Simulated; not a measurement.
**What GeCl2 (model cell, started as fluorite) distorts into**

Wanted: the energy along a soft mode of GeCl2 (model cell, started as fluorite) and the structure at the end.

Program: an electronic-structure code. Level of theory: DFT PBEsol, scalar-relativistic, plane waves, PAW. Results are calculated unless marked as measured.

The structure was built from a prototype and need not be the compound's stable phase.

## 1. Set-up

The structure is cubic, space group Fm-3m (No. 225). Conventional cell: a = 6.490 Å, b = 6.490 Å, c = 6.490 Å, α = 90.00°, β = 90.00°, γ = 90.00°. Ge has 8 Cl at 2.81 Å nearest. Nearest to Cl lie 4 Ge at 2.81 Å. Farther neighbours and most contacts between anions are not listed.

## 2. Phonons on a q mesh

The cell comes from relaxations at this level that are not shown. Stability and thermal properties need the whole zone. Linear response on a 4×4×4 q mesh gives force constants as far as a supercell of that size would, and the tensors from the zone-centre run are typed in so that the long-range dipole term is interpolated apart.

input.yaml reads:

```yaml
crystal:
  lattice:
    - [0.0, 3.2449479433, 3.2449479433]
    - [3.2449479433, 0.0, 3.2449479433]
    - [3.2449479433, 3.2449479433, 0.0]
  atoms:
    - { symbol: Ge, position: [0.0, 0.0, 0.0] }
    - { symbol: Cl, position: [0.25, 0.25, 0.25] }
    - { symbol: Cl, position: [0.75, 0.75, 0.75] }
kpoints:
  mp_grid: { grid: [8, 8, 8] }
hamiltonian:
  xc: pbesol
scf:
  occupations: { method: fixed }
output:
  eigenvalues: true
phonons:
  method: dfpt
  qmesh: [4, 4, 4]
  temperatures: { t_max: 1000, t_step: 50 }
  qpath:
    path:
      - [[0.0, 0.0, 0.0], [0.5, 0.0, 0.5], [0.625, 0.25, 0.625]]
      - [[0.375, 0.375, 0.75], [0.0, 0.0, 0.0], [0.5, 0.5, 0.5], [0.5, 0.25, 0.75], [0.5, 0.0, 0.5]]
    npoints: 10
  non_analytic_term:
    high_frequency_dielectric_tensor: [[6.1697, 0.0, 0.0], [0.0, 6.1697, 0.0], [0.0, 0.0, 6.1697]]
    born_effective_charges:
      - { species: Ge, tensor: [[4.0617, 0.0, 0.0], [0.0, 4.0617, 0.0], [0.0, 0.0, 4.0617]] }
      - { species: Cl, tensor: [[-2.0309, 0.0, 0.0], [0.0, -2.0309, 0.0], [0.0, 0.0, -2.0309]] }
      - { species: Cl, tensor: [[-2.0309, 0.0, 0.0], [0.0, -2.0309, 0.0], [0.0, 0.0, -2.0309]] }
    source: "zone-centre run at this cell"
```

On the command line:

```bash
> dft run input.yaml --threads 4 --pin off --max-ram 7168MiB --backend cpu --events-out ev --progress --plain --runs-dir out
```

Numbers of over 12 decimals in the logs are rounded to 6 here.

Output:

```text
Warning: phonons: the dynamical matrix that this run interpolates holds no multipole term above the dipole-dipole one, and a site of this crystal is no centre of inversion, so its interpolated transverse optical and acoustic branches and sound speeds can stay off near Gamma, and the density of states and the thermodynamics with them. What a run solves at a wave vector of phonons.qpoints, Gamma apart, where the deck admits one, is free of this, and under fd what a larger phonons.supercell samples
Engine: dft, aarch64-unknown-linux-gnu
Pseudopotentials: kind: paw
Pseudopotential: Ge, paw, valence charge 14, recommended cutoff 420 eV (normal), Ge.paw
Pseudopotential: Cl, paw, valence charge 7, recommended cutoff 420 eV (normal), Cl.paw
Functional definition: PBEsol
  exchange = pbesol_x
  correlation = pbesol_c
Crystal: 3 atoms, lattice volume = 68.337 Å³
Basis set: ecut = 420 eV, 1363 PW (Γ), exchange–correlation on 64×64×64 points (8 copies of the dense FFT grid, shifted against one another)
Bands: 18, of which v1, the nominal top of the filled ones, is band 14 counted from 1 (13 counted from 0)
Symmetry: 48 space group operations
k-points: 29 of 512
Non-local potential: Ge, projectors of the file, l = 0: 2, l = 1: 2, l = 2: 3, l = 3: 1
Non-local potential: Cl, projectors of the file, l = 0: 2, l = 1: 2, l = 2: 2
PAW form: soft (Blöchl's): semilocal exchange-correlation on the pseudo side does not see the compensation charge
PAW frozen core: Ge, regenerated for the run's functional, and the local potential with it (the file was generated under x = pbe(κ = 0.804, μ = 0.219515), c = pbe(β = 0.066725))
PAW frozen core: Cl, regenerated for the run's functional, and the local potential with it (the file was generated under x = pbe(κ = 0.804, μ = 0.219515), c = pbe(β = 0.066725))
PAW one-centre angular grid: Ge, 590 points (default); XC on 64 Gauss nodes
PAW one-centre angular grid: Cl, 110 points (default); XC on 64 Gauss nodes
Initial density: superposition of atomic densities (neutral atoms: chi_scale 0, normalization atom), corrected by the library's trained network
Initial wavefunctions: pseudopotential atomic-orbital guess
Functional: x = pbesol(κ = 0.804, μ = 0.123457), c = pbesol(β = 0.046)
SCF iter   1: F=—  HF=-6377.050437 eV  |F-HF|=—  |Δ(HF+E_count)|=         —  Δρ=4.15e-3  dr2=1.77e-2  ethr=1.77e-3  ⟨swp⟩=4.2  Hψ=2157  notcnv=0  defer=30
preconditioner: auto → none  [insulator: Δε(μ)=2.343 eV  Ē_g=17.037 eV  n_scr=14 (ndim 8)  ℏωp=23.8 eV  f_vac=0.084  ε∞_Penn≈2.9]
SCF iter   2: F=—  HF=-6377.044680 eV  |F-HF|=—  |Δ(HF+E_count)|=   5.76e-3  Δρ=1.39e-3  dr2=1.40e-3  ethr=6.32e-5  ⟨swp⟩=2.2  Hψ=1064  notcnv=0  defer=51
SCF iter   3: F=—  HF=-6377.044473 eV  |F-HF|=—  |Δ(HF+E_count)|=   2.06e-4  Δρ=6.43e-4  dr2=1.56e-4  ethr=4.99e-6  ⟨swp⟩=3.0  Hψ=992  notcnv=0  defer=52
SCF iter   4: F=—  HF=-6377.044615 eV  |F-HF|=—  |Δ(HF+E_count)|=   1.41e-4  Δρ=1.67e-4  dr2=1.13e-5  ethr=5.57e-7  ⟨swp⟩=2.2  Hψ=777  notcnv=0  defer=36
SCF iter   5: F=—  HF=-6377.044627 eV  |F-HF|=—  |Δ(HF+E_count)|=   1.19e-5  Δρ=1.99e-5  dr2=1.35e-7  ethr=4.03e-8  ⟨swp⟩=2.0  Hψ=911  notcnv=0  defer=22
SCF iter   6: F=—  HF=-6377.044625 eV  |F-HF|=—  |Δ(HF+E_count)|=   1.39e-6  Δρ=3.33e-6  dr2=5.13e-9  ethr=4.83e-10  ⟨swp⟩=2.1  Hψ=774  notcnv=0
SCF iter   7: F=—  HF=-6377.044625 eV  |F-HF|=—  |Δ(HF+E_count)|=   4.81e-8  Δρ=2.65e-7  dr2=6.11e-11  ethr=1.83e-11  ⟨swp⟩=2.1  Hψ=931  notcnv=0
SCF iter   8: F=-6377.044625 eV  HF=-6377.044625 eV  |F-HF|=3.64e-12  |Δ(HF+E_count)|=  6.67e-10  Δρ=2.87e-8  dr2=6.65e-13  ethr=1.00e-12  ⟨swp⟩=9.2  Hψ=3124  notcnv=0
SCF 1 converged in 8 iterations: F = -6377.044625 eV  dr2 = 6.65e-13
  Residual-converged pass: ⟨swp⟩=1.1  Hψ=641  notcnv=0  max |occ|·‖R‖ = 6.9e-9 eV (tolerance 1.0e-8 eV)  dr2=6.65e-13  dr2_onsite=9.24e-14  max |Δocc| = 0.0e0
  greatest PAW one-centre occupation: 0.998 electrons in one spin orbital (limit 2), on the Ge atom at site 0 (counted from 0), in its partial waves of l = 2
NSCF: frozen V_eff on 29 k-points
NSCF: frozen V_eff on 59 k-points
DFPT response loops at q = (0, 0, 0) (fractional): preconditioner auto → none (the input reference at scf.mixing.eps_inf says where Resta's filter doesn't serve); β = 0.50; Broyden in place of MSR1
NSCF: frozen V_eff on 576 k-points
DFPT response loops at q = (0, 0, 0.25) (fractional): preconditioner auto → Resta (q_TF=auto, 2.351 Å⁻¹)  ε∞=5.0 (no band partly filled); β = 1.00, the filter's whole step (`scf.mixing.beta` (0.50) is not read by the response loops at its default; to damp them type it under 1.00, their step now; it binds the ground state too); Broyden in place of MSR1
NSCF: frozen V_eff on 300 k-points
DFPT response loops at q = (0, 0, -0.5) (fractional): mixed as the last ones told, above
NSCF: frozen V_eff on 328 k-points
DFPT response loops at q = (0, 0.25, 0.25) (fractional): preconditioner auto → none (the input reference at scf.mixing.eps_inf says where Resta's filter doesn't serve); β = 0.50; Broyden in place of MSR1
NSCF: frozen V_eff on 1024 k-points
DFPT response loops at q = (0, 0.25, -0.5) (fractional): preconditioner auto → Resta (q_TF=auto, 2.351 Å⁻¹)  ε∞=5.0 (no band partly filled); β = 1.00, the filter's whole step (`scf.mixing.beta` (0.50) is not read by the response loops at its default; to damp them type it under 1.00, their step now; it binds the ground state too); Broyden in place of MSR1
NSCF: frozen V_eff on 576 k-points
DFPT response loops at q = (0, 0.25, -0.25) (fractional): mixed as the last ones told, above
NSCF: frozen V_eff on 190 k-points
DFPT response loops at q = (0, -0.5, -0.5) (fractional): mixed as the last ones told, above
NSCF: frozen V_eff on 328 k-points
DFPT response loops at q = (0.25, -0.5, -0.25) (fractional): mixed as the last ones told, above
SCF converged after 8 iterations
Free energy (F): -6377.044625 eV
Harris-Foulkes:  -6377.044625 eV  (|F-HF|=3.64e-12)
Internal energy: -6377.044625 eV  (E = F + TS)
E sigma→0 (E₀):  -6377.044625 eV
Fermi energy:    4.340526 eV
--- Per-component energies (eV) ---
  E_band       = -213.437679
  E_kinetic    = 428.962926
  E_local      = -3035.208397  (includes V_loc(G=0)·N_el)
  E_nonlocal   = 470.652644
  E_hartree    = 1259.978126
  E_xc         = -285.711164
  E_vxc        = -305.593107  (∫ρ·V_xc dr)
  E_paw        = -3254.170509  (= ΣΔE_a)
  E_vpaw       = -292.208457  (= ΣTr[D̂ρ^β])
  E_aug_tail   = 0.000428  (compensation charges beyond the density's cutoff)
  E_ewald      = -1962.623480
  E_core_change = 1.074800  (= ΣΔE_core)
  E_smearing   = -0.000000  (= −TS)
  E_closure    = 0.000000  (closes the sum)
  Σ components = -6377.044625   (vs F -6377.044625, Δ=0.00e0)
--- Band table (eV; the first three rows and the last of 29) ---
  k-point 0: bands = [... 10 lower, 1.4563, 2.7795, 2.7795, 2.7795, 7.0216, 7.0216, 7.0216, 12.2606]
  k-point 1: bands = [... 10 lower, 1.4375, 2.6941, 2.6941, 3.2715, 7.1423, 7.2034, 7.2034, 12.5207]
  k-point 2: bands = [... 10 lower, 1.4080, 2.4796, 2.4796, 3.9132, 7.6927, 7.6927, 7.7331, 13.1713]
  k-point 28: bands = [... 10 lower, 1.5718, 3.5171, 3.8201, 3.9084, 8.7548, 8.7548, 8.8533, 12.2713]
--- Phonons (Γ-DFPT): 2 representative perturbations + reference (Σ response iterations 7) ---
  ASR residual: 3.256e-5 → 0.000e0 eV/Å²; symmetrization residual: 2.572e-6 eV/Å²
  ASR residual per site (eV/Å²): 1.89e-5 3.26e-5 3.26e-5
  Γ frequencies (cm⁻¹): -57.92 -57.92 -57.92 0.00 0.00 0.00 197.67 197.67 197.67
--- Phonons (arbitrary-q DFPT): 8 irreducible q on the 4×4×4 mesh ---
  q = [0.0000, 0.0000, 0.0000] (star 1, of the zone-centre solve; hermiticity 1.94e-6, symmetrization 5.32e-12): -57.92 -57.92 -57.92 -0.00 0.00 0.00 197.67 197.67 197.67
  q = [0.0000, 0.0000, 0.2500] (star 8, 2 solved perturbations on 288 of 512 k-point pairs; hermiticity 7.99e-7, symmetrization 5.76e-12): -62.03 -62.03 70.59 70.59 79.02 172.61 184.74 184.74 209.42
  q = [0.0000, 0.0000, -0.5000] (star 4, 2 solved perturbations on 150 of 512 k-point pairs; hermiticity 3.78e-6, symmetrization 3.74e-6): -72.19 -72.19 87.67 112.24 112.24 162.66 164.90 164.90 187.15
  q = [0.0000, 0.2500, 0.2500] (star 6, 4 solved perturbations in 528 linear systems a pass and spin channel, the states on 164 of 512 k-point pairs; hermiticity 6.01e-7, symmetrization 7.70e-13): -78.61 -78.61 28.10 28.10 123.14 143.31 185.60 185.60 228.26
  q = [0.0000, 0.2500, -0.5000] (star 24, 4 solved perturbations in 1600 linear systems a pass and spin channel, the states on 512 of 512 k-point pairs; hermiticity 7.22e-7, symmetrization 9.62e-9): -76.22 -61.80 59.74 85.81 88.00 138.94 165.74 173.72 220.80
  q = [0.0000, 0.2500, -0.2500] (star 12, 4 solved perturbations in 904 linear systems a pass and spin channel, the states on 288 of 512 k-point pairs; hermiticity 1.45e-6, symmetrization 4.57e-12): -76.36 -64.39 47.07 106.29 126.93 133.96 153.04 182.15 213.28
  q = [0.0000, -0.5000, -0.5000] (star 3, 4 solved perturbations in 308 linear systems a pass and spin channel, the states on 95 of 512 k-point pairs; hermiticity 7.66e-7, symmetrization 2.10e-8): -78.33 -78.33 -61.04 44.55 44.55 166.22 167.35 167.35 233.70
  q = [0.2500, -0.5000, -0.2500] (star 6, 4 solved perturbations in 502 linear systems a pass and spin channel, the states on 164 of 512 k-point pairs; hermiticity 2.13e-6, symmetrization 1.59e-6): -73.39 -37.36 19.91 87.68 87.68 137.01 137.01 180.51 227.68
  sum rule: each row above includes the acoustic sum rule's correction from the zone centre's row sums; it moved no ω² by more than (0.50 cm⁻¹)²
  mesh force constants: q→R imaginary residual 9.32e-18; ASR residual 3.256e-5 → 0.000e0 eV/Å²; symmetrization residual 3.109e-15 eV/Å²
  interpolated dispersion: 63 rows × 9 modes
  density of states and harmonic sums: on the 20×20×20 q-mesh, interpolated from the force constants of a 4×4×4 supercell (with the dipole–dipole term of supplied tensors)
  largest difference from the sums on the solved wave vectors: F 1.41e-2 eV, S 1.89e-5 and C_V 4.75e-6 eV/K
  zero-point energy: 0.057841 eV/cell   skipped modes (ω ≤ 0): 534, of them read as no rigid motion or as one in doubt: 531 (2.054e0 modes/cell left out, lowest -82.60 cm⁻¹)   left out of the sums: 2.28e-1 of the cell's modes: C_V's classical limit lies that fraction below 3 k_B per atom; for a crystal, a wire or a layer, F and S can be off by more, and a phonons.interpolated_qmesh denser along its periods is the remedy for the sampling
```

Wall time 2.1 min (4 threads of Arm Neoverse V2, shared host); peak memory 1.6 GiB; 8.1 min of CPU time.

Numbers from this step:

```yaml
gap_on_the_k_mesh: 2.408 eV
volume_per_atom: 22.78 Å³
sum_rule_residual_before_enforcement: 3.26e-5 eV/Å²
lowest_frequency_on_the_path: -82.60 cm⁻¹
point_group: m-3m
highest_frequency_on_the_path_or_at_a_solved_wavevector: 233.7 cm⁻¹
highest_optical_mode_at_the_zone_centre_no_lo_to_term: 197.7 cm⁻¹
lowest_optical_zone_centre_mode: -57.92 cm⁻¹
lowest_mode_on_the_q_mesh_acoustic_modes_at_gamma_apart: -78.61 cm⁻¹
```

Frequencies (cm⁻¹) solved at each irreducible wavevector; negative means imaginary. Frequencies by wavevector, by row:

```tsv
q in reciprocal lattice units	star	mode 1	mode 2	mode 3	mode 4	mode 5	mode 6	mode 7	mode 8	mode 9
0 0 0	1	-57.9	-57.9	-57.9	0	0	0	197.7	197.7	197.7
0 0 0.25	8	-62	-62	70.6	70.6	79	172.6	184.7	184.7	209.4
0 0 -0.5	4	-72.2	-72.2	87.7	112.2	112.2	162.7	164.9	164.9	187.2
0 0.25 0.25	6	-78.6	-78.6	28.1	28.1	123.1	143.3	185.6	185.6	228.3
0 0.25 -0.5	24	-76.2	-61.8	59.7	85.8	88	138.9	165.7	173.7	220.8
0 0.25 -0.25	12	-76.4	-64.4	47.1	106.3	126.9	134	153	182.2	213.3
0 -0.5 -0.5	3	-78.3	-78.3	-61	44.5	44.5	166.2	167.3	167.3	233.7
0.25 -0.5 -0.25	6	-73.4	-37.4	19.9	87.7	87.7	137	137	180.5	227.7
```

Interpolated from a 4×4×4 q mesh, with the LO-TO term (at Γ the limit along the path; where Γ stands inside the path, tables give the limit on arrival). The phonon branches at the labelled points (cm⁻¹):

```tsv
point	branch 1	branch 2	branch 3	branch 4	branch 5	branch 6	branch 7	branch 8	branch 9
Γ	-58	-58	0	0	0	198	198	198	224
halfway	-79	-79	28	28	123	143	186	186	228
X	-78	-78	-61	45	45	166	167	167	234
halfway	-77	-63	-56	44	63	159	165	169	232
U	-74	-52	39	48	97	140	157	172	228
jump to K	-74	-52	39	48	97	140	157	172	228
halfway	-75	-56	34	101	103	154	172	190	209
Γ	-58	-58	0	0	0	198	198	198	224
halfway	-62	-62	71	71	79	173	185	185	209
L	-72	-72	88	112	112	163	165	165	187
halfway	-72	-59	67	88	111	140	151	177	215
W	-73	-37	20	88	88	137	137	180	228
halfway	-76	-51	-43	36	78	151	158	174	231
X	-78	-78	-61	45	45	166	167	167	234
```

The phonon branches as a text plot (rows in cm⁻¹):

```
    227 |*******************        ******              *********
    214 |                   ********      ***        ***
    201 |***                        ******   ***   **
    188 |  ******              ******    ****   ***
    174 |   *    ****  ******** ****        ****   *************
    161 |    **   *********    *             *********        ***
    148 |      * *      ** **** *                   *****   **
    135 |       *         ******                      *******
    122 |      **          **  *
    108 |    **              ****              *********
     95 |                ** *   *             **    ** *** **
     82 |   *    *      *        *          **  ***** *  *** *
     69 |              *   *      **       **        **       *
     56 |  *               ****           **           *       *
     43 |        **********    *    *    **             *   * ***
     29 | *    **               **   *   *               *  **
     16 |  ****          *        ****  *                 **
      3 |**                          ***
    -10 |                                                    *
    -23 |
    -36 |                                                ***
    -50 |           *  ****     ******   **             *   ***
    -63 |****        ***   *****  *******  ****    *****      ***
    -76 |    *************** *****             ******************
         Γ           X  U|K            Γ         L        W     X
```

Symmetry leaves 8 wavevectors to solve. The lowest mode among them, the acoustic zeros apart, lies at q = (0, 0.25, 0.25) and is imaginary, 78.6i cm⁻¹, so the energy falls along it. Between them the interpolated path dips to 83i cm⁻¹.

## 3. The mode frozen in, largest atomic shift 0 Å

The mode followed lies at q = (0, -0.5, -0.5) with frequency 78.3i cm⁻¹ and is 2-fold degenerate, one of the unstable modes though not the softest. At small amplitude the distorted cell has space group no. 11 by a symmetry search on the positions. The undistorted cell that holds it gives the zero of energy on the same k mesh.

System of this step: GeCl2 (model cell, started as fluorite). The structure is cubic, space group Fm-3m (No. 225). Conventional cell: a = 6.490 Å, b = 6.490 Å, c = 6.490 Å, α = 90.00°, β = 90.00°, γ = 90.00°. Nearest to Ge lie 8 Cl at 2.81 Å. Cl has 4 Ge at 2.81 Å nearest. Farther neighbours and most contacts between anions are not listed.

input.yaml reads:

```yaml
crystal:
  lattice:
    - [0.0, -3.2449479433, -3.2449479433]
    - [0.0, 3.2449479433, -3.2449479433]
    - [6.4898958866, 0.0, 0.0]
  atoms:
    - { symbol: Ge, position: [0.5, 0.5, 0.5] }
    - { symbol: Ge, position: [0.0, 0.0, 0.0] }
    - { symbol: Cl, position: [0.0, 0.5, 0.75] }
    - { symbol: Cl, position: [0.5, 0.0, 0.25] }
    - { symbol: Cl, position: [0.0, 0.5, 0.25] }
    - { symbol: Cl, position: [0.5, 0.0, 0.75] }
kpoints:
  mp_grid: { grid: [6, 6, 4] }
hamiltonian:
  xc: pbesol
scf:
  occupations: { method: gaussian, width: 0.02 }
output:
  forces: true
  stress: true
  eigenvalues: true
```

Output:

```text
[...]
Crystal: 6 atoms, lattice volume = 136.673 Å³
Basis set: ecut = 420 eV, 2701 PW (Γ), exchange–correlation on 64×64×90 points (8 copies of the dense FFT grid, shifted against one another)
Bands: 34, of which v1, the nominal top of the filled ones, is band 28 counted from 1 (27 counted from 0)
Symmetry: 32 space group operations
[...]
k-points: 30 of 144
[...]
k-point 0: bands = [... 24 lower, 2.9595, 3.6861, 3.6861, 4.0560, 7.0216, 7.0216, 7.0216, 7.2044, ... 2 higher]
  k-point 1: bands = [... 24 lower, 3.0069, 3.5726, 3.5726, 3.5846, 6.8453, 7.0001, 7.4238, 7.4238, ... 2 higher]
  k-point 2: bands = [... 24 lower, 3.2936, 3.2936, 3.2936, 3.2936, 6.7488, 6.7488, 8.3735, 8.3735, ... 2 higher]
  k-point 29: bands = [... 24 lower, 3.8203, 3.8203, 3.9086, 3.9086, 8.7548, 8.7548, 8.7548, 8.7548, ... 2 higher]
[key lines of the parts left out:]
SCF converged after 7 iterations
Free energy (F): -12754.088857 eV
Fermi energy:    5.544773 eV
P = ⅓ Tr σ = -0.0070 GPa (-0.070 kbar)
```

Wall time 1.6 s (4 threads); peak memory 0.47 GiB; 5.9 s of CPU time.

Numbers from this step:

```
pressure                         : -0.007050 GPa
energy from the undistorted cell : 0 meV/atom
```

At this level the gap is 2.41 eV on the k-mesh of the self-consistent run, which can miss the band edges.

## 4. The mode frozen in, largest atomic shift 0.32 Å

The atoms are moved along the unstable eigenvector, the largest shift by 0.32 Å, with the cell fixed.

input.yaml, the sections that differ from step 3:

```yaml
crystal:
  lattice:
    - [0.0, -3.2449479433, -3.2449479433]
    - [0.0, 3.2449479433, -3.2449479433]
    - [6.4898958866, 0.0, 0.0]
  atoms:
    - { symbol: Ge, position: [0.5694792258, 0.5059228232, 0.5] }
    - { symbol: Ge, position: [-0.0694792258, -0.0059228232, 0.0] }
    - { symbol: Cl, position: [-0.0138289845, 0.501178865, 0.75] }
    - { symbol: Cl, position: [0.5138289845, -0.001178865, 0.25] }
    - { symbol: Cl, position: [-0.0138289845, 0.501178865, 0.25] }
    - { symbol: Cl, position: [0.5138289845, -0.001178865, 0.75] }
# kpoints, hamiltonian, scf, output: as in step 3
```

Output:

```text
[...]
Crystal: 6 atoms, lattice volume = 136.673 Å³
Basis set: ecut = 420 eV, 2701 PW (Γ), exchange–correlation on 64×64×90 points (8 copies of the dense FFT grid, shifted against one another)
Bands: 34, of which v1, the nominal top of the filled ones, is band 28 counted from 1 (27 counted from 0)
Symmetry: 4 space group operations
[...]
k-points: 60 of 144
[...]
k-point 0: bands = [... 24 lower, 3.2469, 3.6446, 3.6614, 3.8852, 6.7917, 7.3108, 7.4772, 7.7018, ... 1 higher]
  k-point 1: bands = [... 24 lower, 3.1997, 3.4346, 3.5068, 3.5467, 7.2278, 7.2943, 7.4549, 7.7569, ... 1 higher]
  k-point 2: bands = [... 24 lower, 3.1594, 3.1594, 3.2964, 3.2964, 7.1986, 7.1986, 8.2622, 8.2622, ... 1 higher]
  k-point 59: bands = [... 24 lower, 3.7467, 3.7467, 3.8182, 3.8182, 8.4713, 8.4713, 9.2319, 9.2319, ... 1 higher]
[key lines of the parts left out:]
SCF converged after 7 iterations
Free energy (F): -12754.181860 eV
Fermi energy:    5.569437 eV
P = ⅓ Tr σ = 1.9560 GPa (19.560 kbar)
```

Wall time 3.2 s (4 threads); peak memory 0.55 GiB.

Numbers from this step:

- pressure: 1.956 GPa
- gap on the k-mesh: 2.383 eV
- energy from the undistorted cell: -15.50 meV/atom

The energy, extrapolated to zero smearing, is -15.50 meV/atom against the undistorted cell.

The run ends at a pressure of 1.96 GPa, with forces up to 0.17 eV/Å.

(Part 1 of 3 ends here.)

[Logs are printed without paths, hosts, clocks, repeated set-up lines and the standing remarks that a program may print on its own settings, such as how far it seeks lower states.]

[Hosts, paths, dates, database ids (printed as entryN), source tags and the programs' standing remarks are cut or masked in the printed files.]
